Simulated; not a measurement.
# 6-layer 1T-PbCl2 (AA) in a perpendicular field

Wanted: the out-of-plane response of the 6-layer 1T-PbCl2 (AA). A positive field points along +c.

Main program and level: unnamed code; plane-wave DFT, PBE-D3(BJ), built-in PAW.

### Step 1. Set-up

The cell holds 18 atoms: 12 Cl and 6 Pb. Cell: a = 3.375 Å, b = 3.375 Å, c = 96.766 Å, α = 90.0°, β = 90.0°, γ = 120.0°. Regions: layer 1: 1T-PbCl2, 3 atoms (2 Cl and 1 Pb); layer 2: 1T-PbCl2, 3 atoms (2 Cl and 1 Pb); layer 3: 1T-PbCl2, 3 atoms (2 Cl and 1 Pb); layer 4: 1T-PbCl2, 3 atoms (2 Cl and 1 Pb); layer 5: 1T-PbCl2, 3 atoms (2 Cl and 1 Pb); layer 6: 1T-PbCl2, 3 atoms (2 Cl and 1 Pb). Vacuum lies along c.

### Step 2. Relaxing the slab

The starting cell is a guess, so the in-plane lattice and the atoms are relaxed first, with the slab cut off from its images along the normal.

The input, input.yaml:

```yaml
crystal:
  lattice:
    - [3.374642, 0.0, 0.0]
    - [-1.687321, 2.9225257007, 0.0]
    - [0.0, 0.0, 96.7658677296]
  atoms:
    - { symbol: Cl, position: [0.6666666667, 0.3333333333, 0.3301784064] }
    - { symbol: Pb, position: [0.0, 0.0, 0.3451336347] }
    - { symbol: Cl, position: [0.3333333333, 0.6666666667, 0.360088863] }
    - { symbol: Cl, position: [0.6666666667, 0.3333333333, 0.3921249525] }
    - { symbol: Pb, position: [0.0, 0.0, 0.4070801808] }
    - { symbol: Cl, position: [0.3333333333, 0.6666666667, 0.4220354091] }
    - { symbol: Cl, position: [0.6666666667, 0.3333333333, 0.4540714986] }
    - { symbol: Pb, position: [0.0, 0.0, 0.469026727] }
    - { symbol: Cl, position: [0.3333333333, 0.6666666667, 0.4839819552] }
    - { symbol: Cl, position: [0.6666666667, 0.3333333333, 0.5160180448] }
    - { symbol: Pb, position: [0.0, 0.0, 0.530973273] }
    - { symbol: Cl, position: [0.3333333333, 0.6666666667, 0.5459285014] }
    - { symbol: Cl, position: [0.6666666667, 0.3333333333, 0.5779645909] }
    - { symbol: Pb, position: [0.0, 0.0, 0.5929198192] }
    - { symbol: Cl, position: [0.3333333333, 0.6666666667, 0.6078750475] }
    - { symbol: Cl, position: [0.6666666667, 0.3333333333, 0.639911137] }
    - { symbol: Pb, position: [0.0, 0.0, 0.6548663653] }
    - { symbol: Cl, position: [0.3333333333, 0.6666666667, 0.6698215936] }
  periodic: [true, true, false]
kpoints:
  mp_grid: { grid: [12, 12, 1] }
hamiltonian:
  xc: pbe
  dispersion: d3bj
scf:
  occupations: { method: fermi_dirac, width: 0.05 }
  convergence: { dr2_threshold: 1.0e-09 }
relax:
  f_tol: 0.004
  max_steps: 90
  cell: {}
output:
  write_potential: true
  write_density: true
  volumetric_format: npy
```

The run is started by

```console
dft run input.yaml --threads 4 --pin off --max-ram 16384MiB --backend cpu --events-out ev --progress --plain --runs-dir out
```

Numbers of over 12 decimals in the logs are rounded to 6 here.

The log of the run:

```text
Warning: relax.cell: scf.convergence.dr2_threshold = 1e-9 eV is looser than the 9.79601104395e-11 eV advised for a relaxation that steers and ends on the stress (1e-10 eV for each atom of the cell: 18, times the square of relax.cell.stress_2d_tol = 0.05 N/m over 42.9 Å (the atoms' height at the walk's start and 5 Å past either face), 1.166e-2 GPa, over a crystal's default 0.05). What an SCF threshold leaves in a stress goes as its square root, and in the free energy as the threshold itself, and one threshold admits the most on a small cell: [figures from the program's tests cut] Set scf.convergence.dr2_threshold to 9.79601104395e-11 eV or tighter. [rest of the remark cut]
Engine: dft, aarch64-unknown-linux-gnu
Pseudopotentials: kind: paw
Pseudopotential: Cl, paw, valence charge 7, recommended cutoff 420 eV (normal), Cl.paw
Pseudopotential: Pb, paw, valence charge 14, recommended cutoff 420 eV (normal), Pb.paw
Functional definition: PBE
  parameter kappa = 0.804
  parameter beta = 0.066725
  exchange = pbe_x(kappa = kappa, mu = beta*pi^2/3)
  correlation = pbe_c(beta = beta)
Crystal: 18 atoms, lattice volume = 954.351 Å³
Basis set: ecut = 420 eV, 18767 PW (Γ), exchange–correlation on 48×48×1296 points (8 copies of the dense FFT grid, shifted against one another)
Bands: 102, of which v1, the nominal top of the filled ones, is band 84 counted from 1 (83 counted from 0)
Symmetry: 12 space group operations
Space group: P-3m1 (ITA 164), of the structure as read, at distance tolerance 9.8e-5 Å
k-points: 19 of 144
Non-local potential: Cl, projectors of the file, l = 0: 2, l = 1: 2, l = 2: 2
Non-local potential: Pb, projectors of the file, l = 0: 2, l = 1: 2, l = 2: 2, l = 3: 2
PAW form: soft (Blöchl's): semilocal exchange-correlation on the pseudo side does not see the compensation charge
PAW one-centre angular grid: Cl, 110 points (default); XC on 64 Gauss nodes
PAW one-centre angular grid: Pb, 590 points (default); XC on 64 Gauss nodes
Initial density: superposition of atomic densities (neutral atoms: chi_scale 0, normalization atom), corrected by the library's trained network
Initial wavefunctions: pseudopotential atomic-orbital guess
Functional: x = pbe(κ = 0.804, μ = 0.219515), c = pbe(β = 0.066725)
SCF iter   1: F=—  HF=-84384.078101 eV  |F-HF|=—  |Δ(HF+E_count)|=         —  Δρ=3.48e-3  dr2=1.76e-1  ethr=1.77e-3  ⟨swp⟩=18.2  Hψ=16741  notcnv=0  defer=26
preconditioner: auto → Resta (q_TF=auto, 2.042 Å⁻¹)  ε∞=2.0  [insulator: Δε(μ)=1.756 eV  Ē_g=15.695 eV  σ=0.050 eV  W_gap=1.00  n_scr=62 (ndim 8)  ℏωp=15.6 eV  f_vac=0.626  D(μ)=0.00/eV (n_scr^D=0)  ε∞_Penn≈2.0  vacuum switching on, ρ_ref=1.8e-2 e/Å³]
SCF iter   2: F=—  HF=-84384.026318 eV  |F-HF|=—  |Δ(HF+E_count)|=   5.18e-2  Δρ=2.27e-3  dr2=5.09e-2  ethr=1.05e-4  ⟨swp⟩=4.9  Hψ=5799  notcnv=0  defer=196
SCF iter   3: F=—  HF=-84384.031464 eV  |F-HF|=—  |Δ(HF+E_count)|=   5.15e-3  Δρ=1.33e-3  dr2=5.81e-2  ethr=3.03e-5  ⟨swp⟩=3.7  Hψ=4352  notcnv=0  defer=197
SCF iter   4: F=—  HF=-84384.027175 eV  |F-HF|=—  |Δ(HF+E_count)|=   4.29e-3  Δρ=5.91e-4  dr2=9.44e-3  ethr=3.03e-5  ⟨swp⟩=3.2  Hψ=3747  notcnv=0  defer=197
SCF iter   5: F=—  HF=-84384.026640 eV  |F-HF|=—  |Δ(HF+E_count)|=   5.36e-4  Δρ=1.56e-4  dr2=5.84e-4  ethr=5.62e-6  ⟨swp⟩=2.7  Hψ=2992  notcnv=0  defer=197
SCF iter   6: F=—  HF=-84384.026681 eV  |F-HF|=—  |Δ(HF+E_count)|=   4.17e-5  Δρ=4.53e-5  dr2=7.30e-5  ethr=3.48e-7  ⟨swp⟩=3.2  Hψ=4203  notcnv=0  defer=197
SCF iter   7: F=—  HF=-84384.026670 eV  |F-HF|=—  |Δ(HF+E_count)|=   1.18e-5  Δρ=2.71e-5  dr2=1.65e-5  ethr=4.35e-8  ⟨swp⟩=3.3  Hψ=3956  notcnv=0  defer=197
SCF iter   8: F=—  HF=-84384.026672 eV  |F-HF|=—  |Δ(HF+E_count)|=   2.09e-6  Δρ=1.17e-5  dr2=1.36e-6  ethr=9.81e-9  ⟨swp⟩=3.5  Hψ=3855  notcnv=0  defer=197
SCF iter   9: F=—  HF=-84384.026790 eV  |F-HF|=—  |Δ(HF+E_count)|=   1.19e-4  Δρ=4.21e-6  dr2=3.32e-7  ethr=8.12e-10  ⟨swp⟩=3.7  Hψ=4601  notcnv=0  defer=197
SCF iter  10: F=—  HF=-84384.026790 eV  |F-HF|=—  |Δ(HF+E_count)|=   7.79e-8  Δρ=1.97e-6  dr2=1.95e-7  ethr=1.98e-10  ⟨swp⟩=3.4  Hψ=4059  notcnv=0  defer=196
SCF iter  11: F=—  HF=-84384.026790 eV  |F-HF|=—  |Δ(HF+E_count)|=   1.48e-8  Δρ=6.19e-7  dr2=3.44e-9  ethr=1.16e-10  ⟨swp⟩=2.9  Hψ=3181  notcnv=0  defer=195
SCF iter  12: F=-84384.026790 eV  HF=-84384.026790 eV  |F-HF|=7.13e-10  |Δ(HF+E_count)|=   3.96e-9  Δρ=2.17e-7  dr2=6.68e-10  ethr=1.00e-12  ⟨swp⟩=13.8  Hψ=18931  notcnv=0
SCF 1 converged in 12 iterations: F = -84384.026790 eV  dr2 = 6.68e-10
  greatest PAW one-centre occupation: 0.986 electrons in one spin orbital (limit 2), on the Pb atom at site 16 (counted from 0), in its partial waves of l = 2
relax step   1: F+E_penalty+E_count = -84384.02679049 eV  Δ(F+E_penalty+E_count) = +0.000e0 eV  max|allowed force component| = 7.411e0 eV/Å  Δτ_max = 0.0000 Å  P = +235.224 N/m  Ω = 954.351 Å³  fix = [c, alpha, beta]  reactions: c +0.000 N/m  (12 SCF iters, accepted)
Crystal: 18 atoms, lattice volume = 1040.921 Å³
Basis set: ecut = 420 eV, 20177 PW (Γ), exchange–correlation on 48×48×1296 points (8 copies of the dense FFT grid, shifted against one another)
Initial density: handed on by an earlier stage of this run
Initial wavefunctions: those handed on with the density
iter 1 solved again at ethr=7.78e-4 eV; its pass at ethr=3.10e-3 eV (dr2=1.31e0 eV) is discarded
SCF iter   1: F=—  HF=-84405.049207 eV  |F-HF|=—  |Δ(HF+E_count)|=         —  Δρ=6.51e-3  dr2=1.28e0  ethr=7.78e-4  ⟨swp⟩=5.6  Hψ=15761  notcnv=0  defer=13
preconditioner: auto → Resta (q_TF=auto, 2.013 Å⁻¹)  ε∞=2.0  [insulator: Δε(μ)=2.219 eV  Ē_g=14.676 eV  σ=0.050 eV  W_gap=1.00  n_scr=62 (ndim 8)  ℏωp=14.9 eV  f_vac=0.623  D(μ)=0.00/eV (n_scr^D=0)  ε∞_Penn≈2.0  vacuum switching on, ρ_ref=1.6e-2 e/Å³]
SCF iter   2: F=—  HF=-84404.743722 eV  |F-HF|=—  |Δ(HF+E_count)|=   3.05e-1  Δρ=2.29e-3  dr2=4.92e-2  ethr=7.65e-4  ⟨swp⟩=4.2  Hψ=3924  notcnv=0  defer=55
SCF iter   3: F=—  HF=-84404.753791 eV  |F-HF|=—  |Δ(HF+E_count)|=   1.01e-2  Δρ=1.21e-3  dr2=1.18e-2  ethr=2.93e-5  ⟨swp⟩=3.1  Hψ=4531  notcnv=0  defer=101
SCF iter   4: F=—  HF=-84404.761332 eV  |F-HF|=—  |Δ(HF+E_count)|=   7.54e-3  Δρ=5.89e-4  dr2=2.24e-2  ethr=7.02e-6  ⟨swp⟩=3.0  Hψ=4131  notcnv=0  defer=105
SCF iter   5: F=—  HF=-84404.759047 eV  |F-HF|=—  |Δ(HF+E_count)|=   2.28e-3  Δρ=2.03e-4  dr2=9.54e-4  ethr=7.02e-6  ⟨swp⟩=2.6  Hψ=3658  notcnv=0  defer=111
SCF iter   6: F=—  HF=-84404.759174 eV  |F-HF|=—  |Δ(HF+E_count)|=   1.26e-4  Δρ=6.71e-5  dr2=5.36e-5  ethr=5.68e-7  ⟨swp⟩=3.0  Hψ=4155  notcnv=0  defer=114
[...]
relax step  17: F+E_penalty+E_count = -84416.52521104 eV  Δ(F+E_penalty+E_count) = -4.979e-3 eV  max|allowed force component| = 1.304e-2 eV/Å  Δτ_max = 0.1904 Å  P = -0.012 N/m  Ω = 1584.462 Å³  energy of the carried Pulay correction = -3.841e-3 eV  fix = [c, alpha, beta]  reactions: c -0.000 N/m  (10 SCF iters, accepted)
relax step  18: F+E_penalty+E_count = -84416.52507939 eV  Δ(F+E_penalty+E_count) = +1.317e-4 eV  max|allowed force component| = 2.252e-2 eV/Å  Δτ_max = 0.0582 Å  P = +0.087 N/m  Ω = 1587.059 Å³  energy of the carried Pulay correction = -3.925e-3 eV  fix = [c, alpha, beta]  (9 SCF iters, rejected (line search))
relax step  19: F+E_penalty+E_count = -84416.52538283 eV  Δ(F+E_penalty+E_count) = -1.718e-4 eV  max|allowed force component| = 8.035e-4 eV/Å  Δτ_max = 0.0283 Å  P = +0.007 N/m  Ω = 1586.131 Å³  energy of the carried Pulay correction = -3.895e-3 eV  fix = [c, alpha, beta]  reactions: c +0.000 N/m  (9 SCF iters, accepted)
relax step  20: F+E_penalty+E_count = -84416.52538518 eV  Δ(F+E_penalty+E_count) = -2.357e-6 eV  max|allowed force component| = 1.799e-3 eV/Å  Δτ_max = 0.0237 Å  P = +0.003 N/m  Ω = 1586.778 Å³  energy of the carried Pulay correction = -3.916e-3 eV  fix = [c, alpha, beta]  reactions: c +0.000 N/m  (9 SCF iters, accepted)
iter 1 solved again at ethr=7.90e-8 eV; its pass at ethr=3.10e-3 eV (dr2=1.33e-4 eV) is discarded
SCF iter   1: F=—  HF=-84416.527657 eV  |F-HF|=—  |Δ(HF+E_count)|=         —  Δρ=5.74e-5  dr2=9.62e-6  ethr=7.90e-8  ⟨swp⟩=6.1  Hψ=20368  notcnv=0
SCF iter   2: F=—  HF=-84416.528861 eV  |F-HF|=—  |Δ(HF+E_count)|=   1.20e-3  Δρ=2.76e-5  dr2=1.85e-6  ethr=5.73e-9  ⟨swp⟩=2.4  Hψ=3788  notcnv=0
SCF iter   3: F=—  HF=-84416.528964 eV  |F-HF|=—  |Δ(HF+E_count)|=   1.03e-4  Δρ=4.58e-6  dr2=9.09e-8  ethr=1.10e-9  ⟨swp⟩=3.1  Hψ=4250  notcnv=0
SCF iter   4: F=—  HF=-84416.528970 eV  |F-HF|=—  |Δ(HF+E_count)|=   5.64e-6  Δρ=9.14e-7  dr2=1.63e-8  ethr=5.41e-11  ⟨swp⟩=3.2  Hψ=3822  notcnv=0
SCF iter   5: F=—  HF=-84416.528970 eV  |F-HF|=—  |Δ(HF+E_count)|=   1.57e-7  Δρ=2.12e-7  dr2=2.00e-9  ethr=9.72e-12  ⟨swp⟩=3.0  Hψ=3914  notcnv=0
SCF iter   6: F=-84416.528970 eV  HF=-84416.528970 eV  |F-HF|=1.61e-8  |Δ(HF+E_count)|=  6.40e-10  Δρ=9.95e-8  dr2=8.63e-11  ethr=1.00e-12  ⟨swp⟩=12.8  Hψ=14689  notcnv=0
SCF 21 converged in 6 iterations: F = -84416.528970 eV  dr2 = 8.63e-11
relax step  21: F+E_penalty+E_count = -84416.52897026 eV  Δ(F+E_penalty+E_count) = -3.585e-3 eV  max|allowed force component| = 1.838e-3 eV/Å  Δτ_max = 0.0000 Å  P = -0.005 N/m  Ω = 1586.778 Å³  fix = [c, alpha, beta]  reactions: c -0.000 N/m  stress off target by 4.97e-3 N/m on what of the cell is left free  SCF on the basis re-selected at this cell (its energy is not comparable with the rows above)  (6 SCF iters)
basis re-selected at this cell: Δ(F+E_penalty+E_count) = -3.585e-3 eV, ΔP = -0.007 N/m vs the last step (what re-selecting the basis moved, of the pressure what is left beyond the Pulay correction that the steps carried, after the strain that the cell walked since its last selection, with what the two solves' SCF thresholds leave and, on support functions, any second-order correction that the steps lacked; it is no m [...]
WARN: The output density's exchange-correlation potential varies sharply where the density is thin. Do not read a vacuum level from v_tot or v_xc, or from such a field of the output density. On a cell that repeats whose density bears no net charge and no dipole along the vacuum's axis use v_es (v_loc + v_h of the components); under efield.dipole_correction with no amplitude use v_es + v_field, which holds any externa [...]
SCF converged after 6 iterations
Free energy (F): -84416.528970 eV
Harris-Foulkes:  -84416.528970 eV  (|F-HF|=1.61e-8)
Internal energy: -84416.528970 eV  (E = F + TS)
E sigma→0 (E₀):  -84416.528970 eV
Fermi energy:    -5.724709 eV
--- Per-component energies (eV) ---
  E_band       = -2660.055975
  E_kinetic    = 3644.218250
  E_local      = -2020012.389260  (includes V_loc(G=0)·N_el)
  E_nonlocal   = 2442.034602
  E_hartree    = 1007727.759826
  E_xc         = -2612.498447
  E_vxc        = -2259.134759  (∫ρ·V_xc dr)
  E_paw        = -70321.241442  (= ΣΔE_a)
  E_vpaw       = -1930.303138  (= ΣTr[D̂ρ^β])
  E_aug_tail   = 0.001367  (compensation charges beyond the density's cutoff)
  E_ewald      = 994719.228565
  E_disp       = -3.642433  (pairwise vdW)
  E_smearing   = -0.000000  (= −TS)
  E_closure    = 0.000000  (closes the sum)
  Σ components = -84416.528970   (vs F -84416.528970, Δ=0.00e0)
--- Forces (eV/Å), atoms counted from 1 ---
  atom   1  Cl     0.00000000     0.00000000     0.00007815
  atom   2  Pb     0.00000000     0.00000000     0.00065776
  atom   3  Cl     0.00000000    -0.00000000    -0.00156698
  atom   4  Cl     0.00000000     0.00000000     0.00183767
  atom   5  Pb    -0.00000000     0.00000000    -0.00018162
  atom   6  Cl    -0.00000000    -0.00000000    -0.00126201
  atom   7  Cl     0.00000000     0.00000000     0.00083809
  atom   8  Pb    -0.00000000     0.00000000    -0.00028036
  atom   9  Cl    -0.00000000    -0.00000000    -0.00104586
  atom  10  Cl     0.00000000     0.00000000     0.00104586
  atom  11  Pb     0.00000000    -0.00000000     0.00028036
  atom  12  Cl     0.00000000    -0.00000000    -0.00083809
  atom  13  Cl    -0.00000000     0.00000000     0.00126201
  atom  14  Pb    -0.00000000    -0.00000000     0.00018162
  atom  15  Cl     0.00000000    -0.00000000    -0.00183767
  atom  16  Cl     0.00000000     0.00000000     0.00156698
  atom  17  Pb    -0.00000000    -0.00000000    -0.00065776
  atom  18  Cl    -0.00000000    -0.00000000    -0.00007815
  max |Σ_I F_I| component: 3.70e-17 eV/Å
--- 2D stress c σ (N/m, compression-positive) ---
       -0.004968       0.000000       0.000000
       -0.000000      -0.004968       0.000000
        0.000000       0.000000      -0.000000
  P = ½ c Tr σ = -0.0050 N/m
--- Band table (eV; the first three rows and the last of 19) ---
  k-point 0: bands = [... 80 lower, -7.7731, -7.6490, -7.5480, -7.4808, -4.3783, -4.3333, -4.2685, -4.1950, ... 14 higher]
  k-point 1: bands = [... 80 lower, -7.7378, -7.6400, -7.5657, -7.5184, -4.2215, -4.1800, -4.1203, -4.0516, ... 14 higher]
  k-point 2: bands = [... 80 lower, -7.6722, -7.6259, -7.5782, -7.5428, -3.8877, -3.8448, -3.7834, -3.7131, ... 14 higher]
  k-point 18: bands = [... 80 lower, -7.3837, -7.2861, -7.2040, -7.1484, -2.3691, -2.3691, -2.3164, -2.3164, ... 14 higher]
--- Relaxed structure (19 steps of the walk, 18 accepted, 2 SCFs on fresh bases) ---
  F+E_penalty+E_count = -84416.52897026 eV   max|allowed force component| = 1.838e-3 eV/Å   (the final SCF, on the basis selected at the relaxed cell)
  cell:  # Å, volume = 1586.7776 Å³
    - [4.351426, 0.0, 0]
    - [-2.175713, 3.768446, 0]
    - [0, 0, 96.7658677296]
  atoms:
    - { symbol: Cl, position: [0.666667, 0.333333, 0.337493] }
    - { symbol: Pb, position: [1.6741609564568352e-17, 0, 0.353022] }
    - { symbol: Cl, position: [0.333333, 0.666667, 0.368438] }
    - { symbol: Cl, position: [0.666667, 0.333333, 0.396504] }
    - { symbol: Pb, position: [1.0230009001894137e-17, 0, 0.411900] }
    - { symbol: Cl, position: [0.333333, 0.666667, 0.427292] }
    - { symbol: Cl, position: [0.666667, 0.333333, 0.455255] }
    - { symbol: Pb, position: [3.4328980373060552e-18, 0, 0.470644] }
    - { symbol: Cl, position: [0.333333, 0.666667, 0.486032] }
    - { symbol: Cl, position: [0.666667, 0.333333, 0.513968] }
    - { symbol: Pb, position: [-3.4328980373058923e-18, 0, 0.529356] }
    - { symbol: Cl, position: [0.333333, 0.666667, 0.544745] }
    - { symbol: Cl, position: [0.666667, 0.333333, 0.572708] }
    - { symbol: Pb, position: [-1.0230009001894134e-17, 0, 0.588100] }
    - { symbol: Cl, position: [0.333333, 0.666667, 0.603496] }
    - { symbol: Cl, position: [0.666667, 0.333333, 0.631562] }
    - { symbol: Pb, position: [-1.674160956456839e-17, 0, 0.646978] }
    - { symbol: Cl, position: [0.333333, 0.666667, 0.662507] }
```

Wall time 19 min (4 threads of Arm Neoverse V1, shared host); peak memory 4.8 GiB.

The steps of the relaxation:

```
step  energy less that of the first step (eV)  largest force component (eV/Å)  volume (Å³)
   1                                   0.0000                          7.4111       954.35
   2                                 -20.7325                          3.1227      1040.92
   3                                 -27.2983                          1.3302      1139.95
   4                                 -30.1571                          0.4776      1243.66
   5                                 -31.4697                          0.0795      1352.08
   6                                 -31.7923                          0.0321      1455.02
   7                                 -31.7955                          0.0122      1447.21
   8                                 -31.7960                          0.0023      1447.92
   9                                 -31.7967                          0.0118      1447.15
  10                                 -31.7969                          0.0073      1446.47
  11                                 -31.7970                          0.0011      1446.17
 12*                                 -32.2298                          0.0018      1446.17
  13                                 -32.4045                          0.0184      1504.06
  14                                 -32.4725                          0.0248      1560.80
  15                                 -32.4843                          0.0249      1571.47
  16                                 -32.4934                          0.0456      1576.80
  17                                 -32.4984                          0.0130      1584.46
  18                                 -32.4983                          0.0225      1587.06
  19                                 -32.4986                          0.0008      1586.13
  20                                 -32.4986                          0.0018      1586.78
 21*                                 -32.5022                          0.0018      1586.78
```

Relaxation steps marked * repeat the geometry before them on a plane-wave basis chosen anew for their cell, so energy and pressure can jump there. Relaxation step 18 was tried and not accepted.

Forces are held to the 12 operations that the run works with; a distortion that breaks them can't arise in this run.

```
cell as run  before  after   change
      a (Å)   3.375  4.351  +28.9 %
      b (Å)   3.375  4.351  +28.9 %
```

The atoms that moved most (Å, along periodic axes as changes of fractional coordinates times the final cell, across vacuum about the mean position):

```
atom     dx     dy      dz  length
Cl16  0.000  0.000  -0.808   0.808
 Cl3  0.000  0.000   0.808   0.808
 Pb2  0.000  0.000   0.763   0.763
Pb17  0.000  0.000  -0.763   0.763
 Cl1  0.000  0.000   0.708   0.708
Cl18  0.000  0.000  -0.708   0.708
Cl13  0.000  0.000  -0.509   0.509
 Cl6  0.000  0.000   0.509   0.509
```

The relaxed structure:

```cif
data_structure
_symmetry_space_group_name_H-M 'P 1'
_symmetry_Int_Tables_number 1
_cell_length_a 4.3514
_cell_length_b 4.3514
_cell_length_c 96.7659
_cell_angle_alpha 90.000
_cell_angle_beta 90.000
_cell_angle_gamma 120.000
_cell_volume 1586.78
loop_
_atom_site_label
_atom_site_type_symbol
_atom_site_fract_x
_atom_site_fract_y
_atom_site_fract_z
_atom_site_occupancy
Cl1 Cl 0.66667 0.33333 0.33749 1
Pb2 Pb 0.00000 0.00000 0.35302 1
Cl3 Cl 0.33333 0.66667 0.36844 1
Cl4 Cl 0.66667 0.33333 0.39650 1
Pb5 Pb 0.00000 0.00000 0.41190 1
Cl6 Cl 0.33333 0.66667 0.42729 1
Cl7 Cl 0.66667 0.33333 0.45526 1
Pb8 Pb 0.00000 0.00000 0.47064 1
Cl9 Cl 0.33333 0.66667 0.48603 1
Cl10 Cl 0.66667 0.33333 0.51397 1
Pb11 Pb 0.00000 0.00000 0.52936 1
Cl12 Cl 0.33333 0.66667 0.54474 1
Cl13 Cl 0.66667 0.33333 0.57271 1
Pb14 Pb 0.00000 0.00000 0.58810 1
Cl15 Cl 0.33333 0.66667 0.60350 1
Cl16 Cl 0.66667 0.33333 0.63156 1
Pb17 Pb 0.00000 0.00000 0.64698 1
Cl18 Cl 0.33333 0.66667 0.66251 1
```

Numbers from this step:

| Quantity | Value |
| --- | --- |
| gap on the k-mesh | 2.770 eV |

The lattice constant a goes from 3.375 to 4.351 Å.

[end of part 1 of 3]

[Logs are printed without paths, hosts, clocks, repeated set-up lines and the standing remarks that a program may print on its own settings, such as how far it seeks lower states.]

[Hosts, paths, dates, database ids (printed as entryN), source tags and the programs' standing remarks are cut or masked in the printed files.]

[Maps of the electrostatic potential energy from the program leave out the sawtooth potential of an applied field or a dipole correction, so their vacuum need not be flat; planar profiles and work functions include it.]
